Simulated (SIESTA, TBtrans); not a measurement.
# Transport through 13 atomic layers of InAs(001), As-terminated, between W(100) leads (relaxed at zero bias, lead layers held), part 3 of 3

Which level of theory is enough for the transmission of 13 atomic layers of InAs(001), As-terminated, between W(100) leads (relaxed at zero bias, lead layers held)? The current runs along the third cell vector; the first and last atoms are layers of the leads.

SIESTA 5.4.2 and TBtrans 5.4.2; PBE, numerical atomic orbitals (DZP), PseudoDojo norm-conserving files converted to PSML; other levels are named step by step (the session's first sound run).

So far, conductance (G₀): step 5 (T(E) at 0 V, case PBE, DZP, periodic) 0.0644. Also open channels of the lead: step 5 2.57.

## 6. Self-consistent junction, 0 V, case basis SZP

This step: PBE, numerical atomic orbitals (SZP), PseudoDojo norm-conserving files converted to PSML; periodic run of the junction (SIESTA 5.4.2).

Changed here: basis SZP. A smaller basis is cheaper as a rule and a larger one more complete; the conductance shows what that is worth. The electrode was run again at this level first.

Input file DEV.fdf:

```
SystemLabel DEV
NumberOfAtoms 39
NumberOfSpecies 3
%block ChemicalSpeciesLabel
  1 74 W
  2 33 As
  3 49 In
%endblock ChemicalSpeciesLabel
LatticeConstant 1.0 Ang
%block LatticeVectors
  4.497199 0.000000 0.000000
  0.000000 4.497199 0.000000
  0.000000 0.000000 40.821923
%endblock LatticeVectors
AtomicCoordinatesFormat Ang
%block AtomicCoordinatesAndAtomicSpecies
  0.000000 0.000000 0.795000 1
  2.248600 2.248600 0.795000 1
  2.248600 0.000000 2.385000 1
  0.000000 2.248600 2.385000 1
  0.000000 0.000000 3.975000 1
  2.248600 2.248600 3.975000 1
  2.248600 0.000000 5.565000 1
  0.000000 2.248600 5.565000 1
  0.000000 0.000000 7.135157 1
  2.248600 2.248600 7.211885 1
  2.248600 0.000000 8.717533 1
  0.000000 2.248600 8.670411 1
  0.000000 0.000000 10.094209 2
  2.248600 0.000000 12.022625 3
  2.248600 2.248600 13.574652 2
  0.000000 2.248600 15.120085 3
  0.000000 0.000000 16.613853 2
  2.248600 0.000000 18.118808 3
  2.248599 2.248600 19.615744 2
  -0.000001 2.248599 21.113188 3
  0.000000 -0.000000 22.618221 2
  2.248600 0.000000 24.111724 3
  2.248600 2.248600 25.656385 2
  -0.000000 2.248600 27.206660 3
  0.000002 0.000000 29.130426 2
  2.248602 -0.000000 30.561372 1
  0.000001 2.248600 30.512865 1
  -0.000004 -0.000004 32.099280 1
  2.248601 2.248600 32.020764 1
  2.248600 0.000000 33.676568 1
  0.000001 2.248600 33.682273 1
  0.000000 0.000000 35.256923 1
  2.248600 2.248600 35.256923 1
  2.248600 0.000000 36.846923 1
  0.000000 2.248600 36.846923 1
  0.000000 0.000000 38.436923 1
  2.248600 2.248600 38.436923 1
  2.248600 0.000000 40.026923 1
  0.000000 2.248600 40.026923 1
%endblock AtomicCoordinatesAndAtomicSpecies
XC.Functional GGA
XC.Authors PBE
PAO.BasisSize SZP
PAO.EnergyShift 0.01 Ry
PAO.SplitNorm 0.15
Mesh.Cutoff 300 Ry
ElectronicTemperature 300 K
Spin non-polarized
MaxSCFIterations 200
SCF.MustConverge true
SCF.DM.Tolerance 0.0001
SCF.H.Tolerance 0.001 eV
SCF.Mixer.Method Pulay
SCF.Mixer.Weight 0.05
SCF.Mixer.History 10
WriteMullikenPop 1
%block kgrid.MonkhorstPack
  6 0 0 0.0
  0 6 0 0.0
  0 0 2 0.0
%endblock kgrid.MonkhorstPack
%block TS.Elecs
  Left
  Right
%endblock TS.Elecs
%block TS.Elec.Left
  HS ELEC.TSHS
  DM-init bulk
  chemical-potential Left
  semi-inf-direction -A3
  electrode-position 1
  bulk true
  Eta 0.0001 eV
  Out-of-core true
  tbt.Out-of-core false
%endblock TS.Elec.Left
%block TS.Elec.Right
  HS ELEC.TSHS
  DM-init bulk
  chemical-potential Right
  semi-inf-direction +A3
  electrode-position end -1
  bulk true
  Eta 0.0001 eV
  Out-of-core true
  tbt.Out-of-core false
%endblock TS.Elec.Right
%block TS.ChemPots
  Left
  Right
%endblock TS.ChemPots
%block TS.ChemPot.Left
  mu V/2
  contour.eq
    begin
      C-Left
      T-Left
    end
%endblock TS.ChemPot.Left
%block TS.Contour.C-Left
  part circle
  from -100.0 eV + V/2 to -10 kT + V/2
  points 40
  method g-legendre
%endblock TS.Contour.C-Left
%block TS.Contour.T-Left
  part tail
  from prev to inf
  points 10
  method g-fermi
%endblock TS.Contour.T-Left
%block TS.ChemPot.Right
  mu -V/2
  contour.eq
    begin
      C-Right
      T-Right
    end
%endblock TS.ChemPot.Right
%block TS.Contour.C-Right
  part circle
  from -100.0 eV - V/2 to -10 kT - V/2
  points 40
  method g-legendre
%endblock TS.Contour.C-Right
%block TS.Contour.T-Right
  part tail
  from prev to inf
  points 10
  method g-fermi
%endblock TS.Contour.T-Right
TS.Elecs.Neglect.Principal true
TS.Contours.Eq.Pole 2.5 eV
%block TS.Contours.nEq
  neq
%endblock TS.Contours.nEq
%block TS.Contour.nEq.neq
  part line
  from -|V|/2 - 5 kT to |V|/2 + 5 kT
  delta 0.02 eV
  method mid-rule
%endblock TS.Contour.nEq.neq
Diag.ParallelOverK true
SaveElectrostaticPotential true
DM.UseSaveDM true
SolutionMethod diagon
TS.HS.Save true
```

Command:

```bash
OMP_NUM_THREADS=1 mpirun -n 4 siesta DEV.fdf > szp.scf0.out
```

Output:

```text
[...]
initatomlists: Number of atoms, orbitals, and projectors:     39   520  1066
siesta: k-grid: Number of k-points = 46
Attempting to read DM from file... Failed...
InitMesh: MESH = 48 x 48 x 432 = 995328
[...]
iscf     Eharris(eV)        E_KS(eV)     FreeEng(eV)     dDmax    Ef(eV) dHmax(eV)
[...]
scf:   25   -84674.285667   -84674.285661   -84674.316201  0.000129 -3.307142  0.003184
   scf:   26   -84674.285667   -84674.285664   -84674.316202  0.000076 -3.307098  0.001582
   scf:   27   -84674.285668   -84674.285666   -84674.316203  0.000042 -3.307072  0.001050
   scf:   28   -84674.285672   -84674.285669   -84674.316203  0.000019 -3.307064  0.000735
[...]
SCF Convergence by DM+H criterion
max |DM_out - DM_in|         :     0.0000193509
max |H_out - H_in|      (eV) :     0.0007349330
SCF cycle converged after 28 iterations
siesta:         Total =  -84674.285669
siesta:         Fermi =      -3.307064
Job completed
```

The job ended after 4.1 min (4 MPI ranks of Arm Neoverse V1, shared host; peak memory 1.4 GiB).

Numbers from this step:

```yaml
free_energy: -84674.3162 eV
fermi_energy: -3.307 eV
orbitals: 520
lead_step: 0.06007 eV
```

Counted from each run's Fermi level, the end layer's on-site energies lie 0.060 eV from those of the bulk electrode, a step that scatters a little. The largest force on an atom between the electrode layers is 0.43 eV/Å.

## 7. Transmission at zero bias, case basis SZP

This step: PBE, numerical atomic orbitals (SZP), PseudoDojo norm-conserving files converted to PSML; Hamiltonian of the periodic cell between leads' self-energies (TBtrans 5.4.2).

Input file TBT.fdf:

```
TS.Voltage 0 eV
TBT.HS DEV.TSHS
%block TBT.k
  12 0 0 0.0
  0 12 0 0.0
  0 0 1 0.0
%endblock TBT.k
%block TBT.Contour.line
  from -1.02 eV to 1.02 eV
  delta 0.04 eV
  method mid-rule
%endblock TBT.Contour.line
TBT.T.Bulk true
TBT.DOS.Gf true
TBT.T.Eig 0
TBT.Elecs.Eta 0.0001 eV
%include DEV.fdf
```

Command:

```bash
OMP_NUM_THREADS=1 mpirun -n 4 tbtrans TBT.fdf > szp.tbt0.out
```

Output:

```text
[set-up: chosen lines alone; mixer, timer, moment and ruler lines and repeats of a warning are left out throughout]
                           *  WELCOME TO TBtrans  *
reinit: Reading from file TBT.fdf
reinit: System Label: DEV
tbt: Number of transport k-points = 74
tbt: Electronic temperature (reference)             =  300.0000 K
tbt: No applied bias
tbt:           >> Electrodes <<
tbt: >> Left
tbt:   Chemical shift                               =    0.000000 eV
tbt:   Electronic temperature                       =  300.000000 K
[...]
tbt:   Electronic temperature                       =  300.000000 K
tbt:   Electrode self-energy imaginary Eta          =  0.1000E-03 eV
ts:              >> TBtrans contour <<
 Left principal cell is perfect!
 Right principal cell is perfect!
Region (23): [A]-device
  [ 9 -- 31 ]
  [ 1 -- 8 ]
  [ 9 -- 14 ]
  [ 32 -- 39 ]
  [ 24 -- 31 ]
Region (5): [TRI] device region
tbt: [memory] sum of electrode and sparse: 12.088 MB
tbt: Estimated file size of DEV.TBT.nc: 7.538 MB
[...]
Currents (ensure entire Fermi function window):
Left -> Right, V [V] / I [A]:  0.00000     V /  0.00000     A
Left -> Right, V [V] / P [W]:  0.00000     V /  0.00000     W
```

Wall time 2.2 min (4 MPI ranks); peak memory 0.23 GiB.

This step gave:

| Quantity | Value |
| --- | --- |
| transmission at the Fermi level | 0.05141 |
| open channels of the lead | 2.595 |
| conductance | 0.06319 G₀ |
| conductance per area | 2.42e13 S/m² |

One spin. The transmission by energy, zero at the Fermi level:

energy (eV), transmission and a bar:
```
   -1.000      0.009 #
   -0.960      0.048 #######
   -0.880      0.015 ##
   -0.840      0.002 
   -0.800      0.002 
   -0.720      0.001 
   -0.680      0.001 
   -0.640      0.002 
   -0.560      0.009 #
   -0.520      0.008 #
   -0.440      0.017 ##
   -0.400      0.005 #
   -0.360      0.008 #
   -0.280      0.035 #####
   -0.240      0.042 ######
   -0.200      0.037 #####
   -0.120      0.049 #######
   -0.080      0.086 #############
   -0.040      0.090 #############
    0.000      0.051 #######
    0.040      0.075 ###########
    0.080      0.021 ###
    0.120      0.010 #
    0.200      0.007 #
    0.240      0.009 #
    0.280      0.009 #
    0.360      0.014 ##
    0.400      0.019 ###
    0.440      0.022 ###
    0.520      0.037 #####
    0.560      0.032 #####
    0.640      0.064 #########
    0.680      0.055 ########
    0.720      0.091 #############
    0.800      0.129 ###################
    0.840      0.163 ########################
    0.880      0.160 ########################
    0.960      0.175 ##########################
    1.000      0.204 ##############################
```

The conductance is 0.0632 G0, 1.9 % under that of the case PBE, DZP, periodic. That is a thermal mean; T at the Fermi level itself gives 0.0514 G0, and T(E) is not smooth near it. Per area that is a resistance of 0.0413 Ω µm².

## 8. Levels compared

This step: transmission of one junction over levels of basis, functional and code, with cost (SIESTA post-processed).

The levels are set side by side. They share one geometry, unless a row names other leads, so they differ by the settings that each row names.

Times from shared hosts. Ladder, by row:

```tsv
level	program	T at E_F, sum over listed spins	conductance (G0)	r.m.s. of T(E) from the first row	core-minutes, all zero-bias steps
PBE, DZP, periodic	TBtrans	0.05892	0.06443	0	69.37
basis SZP	TBtrans	0.05141	0.06319	0.01603	26.4
```

1e-10 stands for smaller values and for energies where a level's lead has no channel. The transmission by energy, zero at the Fermi level:

```tsv
energy (eV)	PBE, DZP, periodic	basis SZP
-1.000	0.0111	0.00886
-0.920	0.0545	0.00749
-0.800	0.00681	0.00165
-0.720	0.00148	0.00121
-0.600	0.00468	0.00678
-0.520	0.0148	0.00786
-0.440	0.0424	0.0167
-0.320	0.0213	0.0213
-0.240	0.0410	0.0422
-0.160	0.0528	0.0508
-0.080	0.0852	0.0863
-0.040	0.0810	0.0897
0.000	0.0589	0.0514
0.040	0.0712	0.0752
0.160	0.0185	0.00823
0.240	0.0170	0.00860
0.320	0.0160	0.0121
0.440	0.0362	0.0223
0.520	0.0435	0.0372
0.600	0.0539	0.0344
0.720	0.0740	0.0912
0.800	0.151	0.129
0.920	0.176	0.163
1.000	0.256	0.204
```

## 9. Results

* conductance, PBE, DZP, periodic: 0.0644 G₀
* conductance, basis SZP: 0.0632 G₀
* largest force component left on a free atom in the relaxation shown, at its settings: 0.0735 eV/Å

**Reading.** The conductance is 0.0644 G0 by PBE, DZP, periodic and spans 0.0632 (basis SZP) to 0.0644 G0 (PBE, DZP, periodic) over the 2 levels of the ladder counted here; side tests aren't counted. So the choice hardly matters here. In the case PBE, DZP, periodic the junction passes 2.6 % of what the lead's channels allow. Among rungs that give a conductance the cost spans 26 to 69 core-minutes on shared hosts, where costs within about 30 % count as alike and the number of cycles enters too; among the ladder's rungs the cheapest within 10 % of the conductance by PBE, DZP, periodic is basis SZP, a match at the Fermi level that need not hold over the whole curve. In the case basis SZP T(E) doesn't run one way near the Fermi level; it lies from 0.021 to 0.090 within 0.08 eV. The transverse mesh and the energy step were not refined, so the conductance is not shown to be converged. The join to the bulk electrodes is poor in 1 of the transmission runs shown, as the density of states beside them shows, so differences of a few per cent between cases aren't significant. The barrier is strained to the lead's lattice, with one termination and registry; semilocal functionals give it too small a gap. Spin-orbit coupling is left out. Of the session's 8 records, 1 is not shown: repeated electrode runs and relaxations, cycles of the same form as earlier ones, some side tests of settings, or summaries that rest on unsound runs.

[Logs are printed without paths, hosts, clocks, repeated set-up lines and the standing remarks that a program may print on its own settings, such as how far it seeks lower states.]

[Hosts, paths, dates, database ids (printed as entryN), source tags and the programs' standing remarks are cut or masked in the printed files.]

[The hand estimate by Mott's formula is printed only where it lies within 25 % of the full integral.]
